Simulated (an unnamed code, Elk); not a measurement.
**HfN2: X-ray structure factors from the self-consistent density**

Structure refinements treat a crystal as free atoms side by side. For a made-up structure of HfN2 (cell and positions from a PBE relaxation) the runs below show what the calculated density changes in F(hkl).

Program: Elk 11.2.3 (patched build). Level of theory: DFT, PBE, all-electron APW+lo, Dirac cores, scalar-relativistic bands, static density, no spin. Results are calculated unless marked as measured.

The structure was built from a prototype and need not be the compound's stable phase.

## 1. The structure

The structure is hexagonal, space group P6/mmm (No. 191). The conventional cell has a = 3.454 Å, b = 3.454 Å, c = 2.917 Å, α = 90.00°, β = 90.00°, γ = 120.00°. Hf has 12 N at 2.47 Å nearest. Nearest to N lie 3 N at 1.99 Å and 6 Hf at 2.47 Å. Farther neighbours and most contacts between anions are not listed.

## 2. Ground state and structure factors

An all-electron density is needed, since X-rays see the cores too. Task 0 finds the density and task 195 Fourier-transforms it; tshift is off so that phases refer to the origin typed.

Contents of elk.in:

```
tasks
  0
  195

xctype
  20

spinpol
  .false.

rgkmax
  7.0

gmaxvr
  14.0

lmaxo
  7

lmaxapw
  8

swidth
  0.002

tshift
  .false.

ramdisk
  .false.

hmaxvr
  5.5

maxscl
  120

epspot
  1e-06

sppath
  './'

avec
  6.52717202137 -0.00000000000 0.00000000000
  -3.26358601069 5.65269678538 -0.00000000000
  0.00000000000 -0.00000000000 5.51309115044

atoms
  2
  'Hf.in'
  1
  0.0000000000 -0.0000000000 -0.0000000000   0.000000 0.000000 0.000000
  'N.in'
  2
  0.6666666667 0.3333333333 0.5000000000   0.000000 0.000000 0.000000
  0.3333333333 0.6666666667 0.5000000000   0.000000 0.000000 0.000000

ngridk
  8 8 8
```

Launch:

```bash
$ OMP_NUM_THREADS=4 elk
```

Numbers of over 12 decimals in the logs are rounded to 6 here.

The log of the run:

```text
┌─────────────────────────┐
│ Elk code version 11.2.3 │
└─────────────────────────┘

All units are atomic (Hartree, Bohr, etc.)

┌─────────────────────────────────────────────────┐
│ Ground-state run starting from atomic densities │
└─────────────────────────────────────────────────┘

Lattice vectors :
   6.527172021      -0.000000000       0.000000000
  -3.263586011       5.652696785      -0.000000000
   0.000000000      -0.000000000       5.513091150

Reciprocal lattice vectors :
  0.9626198431      0.5557688255       0.000000000
   0.000000000       1.111537651       0.000000000
   0.000000000       0.000000000       1.139684641

Unit cell volume      :    203.4116964
Brillouin zone volume :    1.219449117

Muffin-tin inner radius fraction :   0.1000000000E-01

Nuclei treated as point charges

Species : 1 (Hf)
 parameters loaded from : Hf.in
 name : hafnium
 nuclear charge    :   -72.00000000
 electronic charge :    72.00000000
 atomic mass :    325367.3659
 muffin-tin radius :    2.731545575
 number of radial points in muffin-tin :   1393
 inner part over the whole radius :   0.9896364536E-02
 number on inner part of muffin-tin    :    998
 approximate nuclear radius :   0.1000320365E-03
 number of mesh points to nuclear radius :    519
 atomic positions (lattice), magnetic fields (Cartesian) :
  1 :   0.00000000  0.00000000  0.00000000    0.00000000  0.00000000  0.00000000

Species : 2 (N)
 parameters loaded from : N.in
 name : nitrogen
 nuclear charge    :   -7.000000000
 electronic charge :    7.000000000
 atomic mass :    25532.65216
 muffin-tin radius :    1.800000000
 number of radial points in muffin-tin :    593
 inner part over the whole radius :   0.9919300552E-02
 number on inner part of muffin-tin    :    407
 approximate nuclear radius :   0.4939692610E-04
 number of mesh points to nuclear radius :    170
 atomic positions (lattice), magnetic fields (Cartesian) :
  1 :  -0.33333333  0.33333333  0.50000000    0.00000000  0.00000000  0.00000000
  2 :   0.33333333 -0.33333333  0.50000000    0.00000000  0.00000000  0.00000000

Total number of atoms per unit cell :    3
Total muffin-tin volume :    134.2297554
 ratio of muffin-tin to unit cell volume :   0.6598920209

Spin treatment :
 spin-unpolarised

Number of Bravais lattice symmetries :   24
Number of crystal symmetries         :   24
Crystal has inversion symmetry
Real symmetric eigensolver will be used

k-point grid :      8     8     8
k-point offset :    0.000000000       0.000000000       0.000000000
k-point set is reduced with full crystal symmetry group
Total number of k-points :       50

Muffin-tin radius times maximum |G+k| :    7.000000000
 using average radius
Maximum |G+k| for APW functions       :    3.316725711
Maximum (1/2)|G+k|²                   :    5.500334721
Maximum |G| for potential and density :    14.00000000
Constant for pseudocharge density :   10
 order of it for each species :   17  17
 order of it for pair densities of each species (exact exchange by exxq0 0: 18) :   16   5
Radial integration step length :    1

G-vector grid sizes :     30    30    25
Number of G-vectors :     9463

Maximum angular momentum used for
 APW functions            :    8
 outer part of muffin-tin :    7
 inner part of muffin-tin :    2

Total nuclear charge    :   -86.00000000
Total core charge       :    50.00000000
Total valence charge    :    36.00000000
Total excess charge     :    0.000000000
Total electronic charge :    86.00000000

Effective Wigner radius, rₛ :   0.8265382449

Number of empty states         :     12
Total number of valence states :     31
Total number of core states    :     50

Third-order local-orbitals added for an l without core states : T
Total number of local-orbitals :     50

Exchange-correlation functional :     20     0     0
 Perdew-Burke-Ernzerhof, Phys. Rev. Lett. 77, 3865 (1996)
 gradient requirement :    1
 generalised gradient approximation (GGA)

Smearing type :    3
 Fermi-Dirac
Smearing width :   0.2000000000E-02
[...]
Madelung                    :     -18942.364525709
 xc potential                :     -412.98998489322
 exchange                    :     -318.78468091268
 correlation                 :     -4.821295
 electron entropic           :    -0.58015822555491E-03
 total energy                :     -15208.174883484

Density of states at Fermi energy :    42.28262663
 (states/Hartree/unit cell)

Estimated indirect band gap :   0.3065782369E-02
 from k-point 28 to k-point 11
Estimated direct band gap   :   0.8615222553E-02
 at k-point 2

Charges :
 core                        :    50.00000000
 valence                     :    36.00000000
 interstitial                :    2.728495222
 muffin-tins (core leakage)
  species : 1 (Hf)
   atom 1                    :    69.59803150     (  0.2854248251E-06)
  species : 2 (N)
   atom 1                    :    6.836736640     ( -0.8701308074E-07)
   atom 2                    :    6.836736640     ( -0.8701308074E-07)
 total in muffin-tins        :    83.27150478
 total calculated charge     :    85.99882292
 total charge                :    86.00000000
 error                       :   0.1177083600E-02

RMS change in Kohn-Sham potential (target) :    1.412389548     (  0.1000000000E-05)
Absolute change in total energy (target)   :   0.5101799487     (  0.1000000000E-03)

[... loops 3 to 15 left out ...]

┌──────────────────┐
│ Loop number : 16 │
└──────────────────┘

Energies :
 Fermi                       :     0.416721
 sum of occupied eigenvalues :     -9282.2295934600
 electron kinetic            :      16998.124713266
 core electron kinetic       :      16438.023055929
 Coulomb                     :     -31881.813550873
 Coulomb potential           :     -25857.306514670
 nuclear-nuclear             :     -1402.9661927207
 electron-nuclear            :     -35129.470965232
 Hartree                     :      4650.6236070791
 Madelung                    :     -18953.160293538
 xc potential                :     -423.04779205611
 exchange                    :     -318.76974976607
 correlation                 :     -4.843556
 electron entropic           :    -0.51132962910962E-03
 total energy                :     -15207.302654954

Density of states at Fermi energy :    39.06027218
 (states/Hartree/unit cell)

Estimated indirect band gap :   0.3346507550E-02
 from k-point 2 to k-point 28
Estimated direct band gap   :   0.9010186972E-02
 at k-point 3

Charges :
 core                        :    50.00000000
 valence                     :    36.00000000
 interstitial                :    2.862556742
 muffin-tins (core leakage)
  species : 1 (Hf)
[...]
species : 2 (N)
[...]
total in muffin-tins        :    83.13744326
 total calculated charge     :    85.99899860
 total charge                :    86.00000000
 error                       :   0.1001401032E-02

RMS change in Kohn-Sham potential (target) :   0.7934700222E-06 (  0.1000000000E-05)
Absolute change in total energy (target)   :   0.6186508290E-04 (  0.1000000000E-03)

Convergence targets achieved

┌──────────────────┐
│ Loop number : 17 │
└──────────────────┘

Energies :
 Fermi                       :     0.416721
 sum of occupied eigenvalues :     -9282.2295804527
 electron kinetic            :      16998.124715566
 core electron kinetic       :      16438.023053280
 Coulomb                     :     -31881.813542213
 Coulomb potential           :     -25857.306512083
 nuclear-nuclear             :     -1402.9661927207
 electron-nuclear            :     -35129.470950294
 Hartree                     :      4650.6236008014
 Madelung                    :     -18953.160286172
 xc potential                :     -423.04778393646
 exchange                    :     -318.76974979395
 correlation                 :     -4.843556
 electron entropic           :    -0.51132948404845E-03
 total energy                :     -15207.302643992

Density of states at Fermi energy :    39.06025616
 (states/Hartree/unit cell)

Estimated indirect band gap :   0.3346505971E-02
 from k-point 2 to k-point 28
Estimated direct band gap   :   0.9010200806E-02
 at k-point 3

Charges :
 core                        :    50.00000000
 valence                     :    36.00000000
 interstitial                :    2.862556472
 muffin-tins (core leakage)
  species : 1 (Hf)
   atom 1                    :    70.34958484     (  0.2459142650E-06)
  species : 2 (N)
   atom 1                    :    6.393929346     ( -0.8210805058E-07)
   atom 2                    :    6.393929346     ( -0.8210805058E-07)
 total in muffin-tins        :    83.13744353
 total calculated charge     :    85.99899860
 total charge                :    86.00000000
 error                       :   0.1001401745E-02

┌──────────────────────────────┐
│ Self-consistent loop stopped │
└──────────────────────────────┘

Wrote STATE.OUT
```

Elapsed: 12 s, on 4 threads of Intel Xeon Platinum 8375C at 2.90GHz (Ice Lake), shared host; peak memory 0.16 GiB; 35 s of CPU time.

SFACRHO.OUT:

```text

h k l indices transformed by vhmat matrix:
   1.000000000       0.000000000       0.000000000    
   0.000000000       1.000000000       0.000000000    
   0.000000000       0.000000000       1.000000000    

      h      k      l  multipl.   |H|            Re(F)            Im(F)           |F|

      0      0      0      1   0.0000000       86.000001     -0.10791781E-17   86.000001    
      0      1      0      6   1.1115377       57.731255      0.10585891E-14   57.731255    
      0      0      1      2   1.1396846       52.242870     -0.23054957E-14   52.242870    
      1      0     -1     12   1.5919790       62.036223     -0.70572609E-15   62.036223    
      1      1      0      6   1.9252397       61.584935     -0.28749375E-14   61.584935    
      2      0      0      6   2.2230753       48.700040      0.10585891E-14   48.700040    
     -1      2     -1     12   2.2372816       45.880821      0.56025327E-14   45.880821    
      0      0     -2      2   2.2793693       56.507225     -0.34776400E-14   56.507225    
      2     -2     -1     12   2.4981883       51.747229      0.24700413E-14   51.747229    
      0      1     -2     12   2.5359496       46.372246      0.14114522E-14   46.372246    
     -2     -1      0     12   2.9408522       43.025951     -0.10585891E-14   43.025951    
      1      1     -2     12   2.9836341       49.036488     -0.28235683E-14   49.036488    
      2      1      1     24   3.1539646       45.483819      -0.0000000       45.483819    
     -2      2     -2     12   3.1839579       41.217864      0.24700413E-14   41.217864    
     -3      3      0      6   3.3346130       45.960681     -0.35786826E-14   45.960681    
      0      0     -3      2   3.4190539       37.784303     -0.13712360E-14   37.784303    
      3      0     -1     12   3.5239927       36.855917      0.20658339E-14   36.855917    
     -1      1      3     12   3.5951976       41.893462      0.35286304E-15   41.893462
```

Elk indexes on the primitive cell of elk.in and gives |H| = 4π sin θ/λ in inverse bohr. Below, one row stands for each form hkl of the conventional cell (m members, Friedel mates merged), F is for one primitive cell and the density is static (no thermal factor). Free-atom factors are Waasmaier and Kirfel's, and R is Σm||F|−|F'||/Σm|F|.

| hkl | m | sin θ/λ (Å⁻¹) | abs F, DFT | neutral atoms | diff. |
| --- | --- | --- | --- | --- | --- |
| 100 | 6 | 0.167 | 57.731 | 58.009 | -0.277 |
| 001 | 2 | 0.171 | 52.243 | 52.761 | -0.518 |
| 101 | 12 | 0.239 | 62.036 | 62.151 | -0.114 |
| 110 | 6 | 0.289 | 61.585 | 61.460 | +0.125 |
| 200 | 6 | 0.334 | 48.700 | 48.932 | -0.232 |
| 111 | 12 | 0.336 | 45.881 | 45.946 | -0.065 |
| 002 | 2 | 0.343 | 56.507 | 56.890 | -0.383 |
| 201 | 12 | 0.376 | 51.747 | 51.736 | +0.011 |
| 102 | 12 | 0.381 | 46.372 | 46.312 | +0.060 |
| 210 | 12 | 0.442 | 43.026 | 43.084 | -0.057 |
| 112 | 12 | 0.449 | 49.036 | 49.167 | -0.130 |
| 211 | 24 | 0.474 | 45.484 | 45.538 | -0.054 |
| 202 | 12 | 0.479 | 41.218 | 41.260 | -0.042 |
| 300 | 6 | 0.501 | 45.961 | 45.971 | -0.010 |
| 003 | 2 | 0.514 | 37.784 | 37.689 | +0.096 |
| 301 | 12 | 0.530 | 36.856 | 37.011 | -0.155 |
| 103 | 12 | 0.541 | 41.894 | 42.015 | -0.121 |
| 212 | 24 | 0.559 | 37.445 | 37.544 | -0.100 |
| 220 | 6 | 0.579 | 41.884 | 41.904 | -0.020 |
| 113 | 12 | 0.590 | 34.495 | 34.531 | -0.036 |
| 310 | 12 | 0.603 | 35.565 | 35.720 | -0.155 |
| 221 | 12 | 0.604 | 33.818 | 33.984 | -0.166 |

## 3. The highest occupied states alone

An energy window below the Fermi level keeps the highest occupied states, to see at which angles they scatter; shallow core shells can lie inside it and anion s states outside. No new self-consistency is needed.

elk.in, as its differences from that of step 2:

```diff
@@ -1,3 +1,2 @@
 tasks
-  0
   195
@@ -40,2 +39,5 @@
 
+wsfac
+  -0.134520 0.716720
+
 sppath
```

Launch:

```bash
$ OMP_NUM_THREADS=4 elk
```

The log of the run:

```text
┌─────────────────────────────────┐
│ Elk code version 11.2.3 started │
└─────────────────────────────────┘

Info(readinput): the functional depends on the density's gradient
 muffin-tin radial points multiplied by    2.00000
 (not where nrmtscf is given)

┌────────────────────┐
│ Current task : 195 │
└────────────────────┘
Info(checkmt): changed muffin-tin radius of species 1 (Hf) from   2.8000 to   2.7315

Info(sfacrho): density structure factors written to SFACRHO.OUT

 Energy window :  -0.1345200000      0.7167200000

┌──────────────────┐
│ Elk code stopped │
└──────────────────┘
```

Run time: 2.5 s. Hardware: 4 threads; peak memory 0.16 GiB; 4.6 s of CPU time.

States within 15 eV below the Fermi level hold 25.98 electrons; any levels below the window count with the cores. Their amplitudes can exceed the total, where window and core parts have opposite phase:

| hkl | sin θ/λ (Å⁻¹) | abs F, window | abs F, all |
| --- | --- | --- | --- |
| 100 | 0.167 | 10.163 | 57.731 |
| 001 | 0.171 | 7.462 | 52.243 |
| 101 | 0.239 | 12.812 | 62.036 |
| 110 | 0.289 | 12.707 | 61.585 |
| 200 | 0.334 | 8.040 | 48.700 |
| 111 | 0.336 | 7.349 | 45.881 |
| 002 | 0.343 | 10.132 | 56.507 |
| 201 | 0.376 | 8.885 | 51.747 |
| 102 | 0.381 | 7.629 | 46.372 |
| 210 | 0.442 | 6.508 | 43.026 |

(Part 1 of 2 ends here.)

[Logs are printed without paths, hosts, clocks, repeated set-up lines and the standing remarks that a program may print on its own settings, such as how far it seeks lower states.]

[Hosts, paths, dates, database ids (printed as entryN), source tags and the programs' standing remarks are cut or masked in the printed files.]
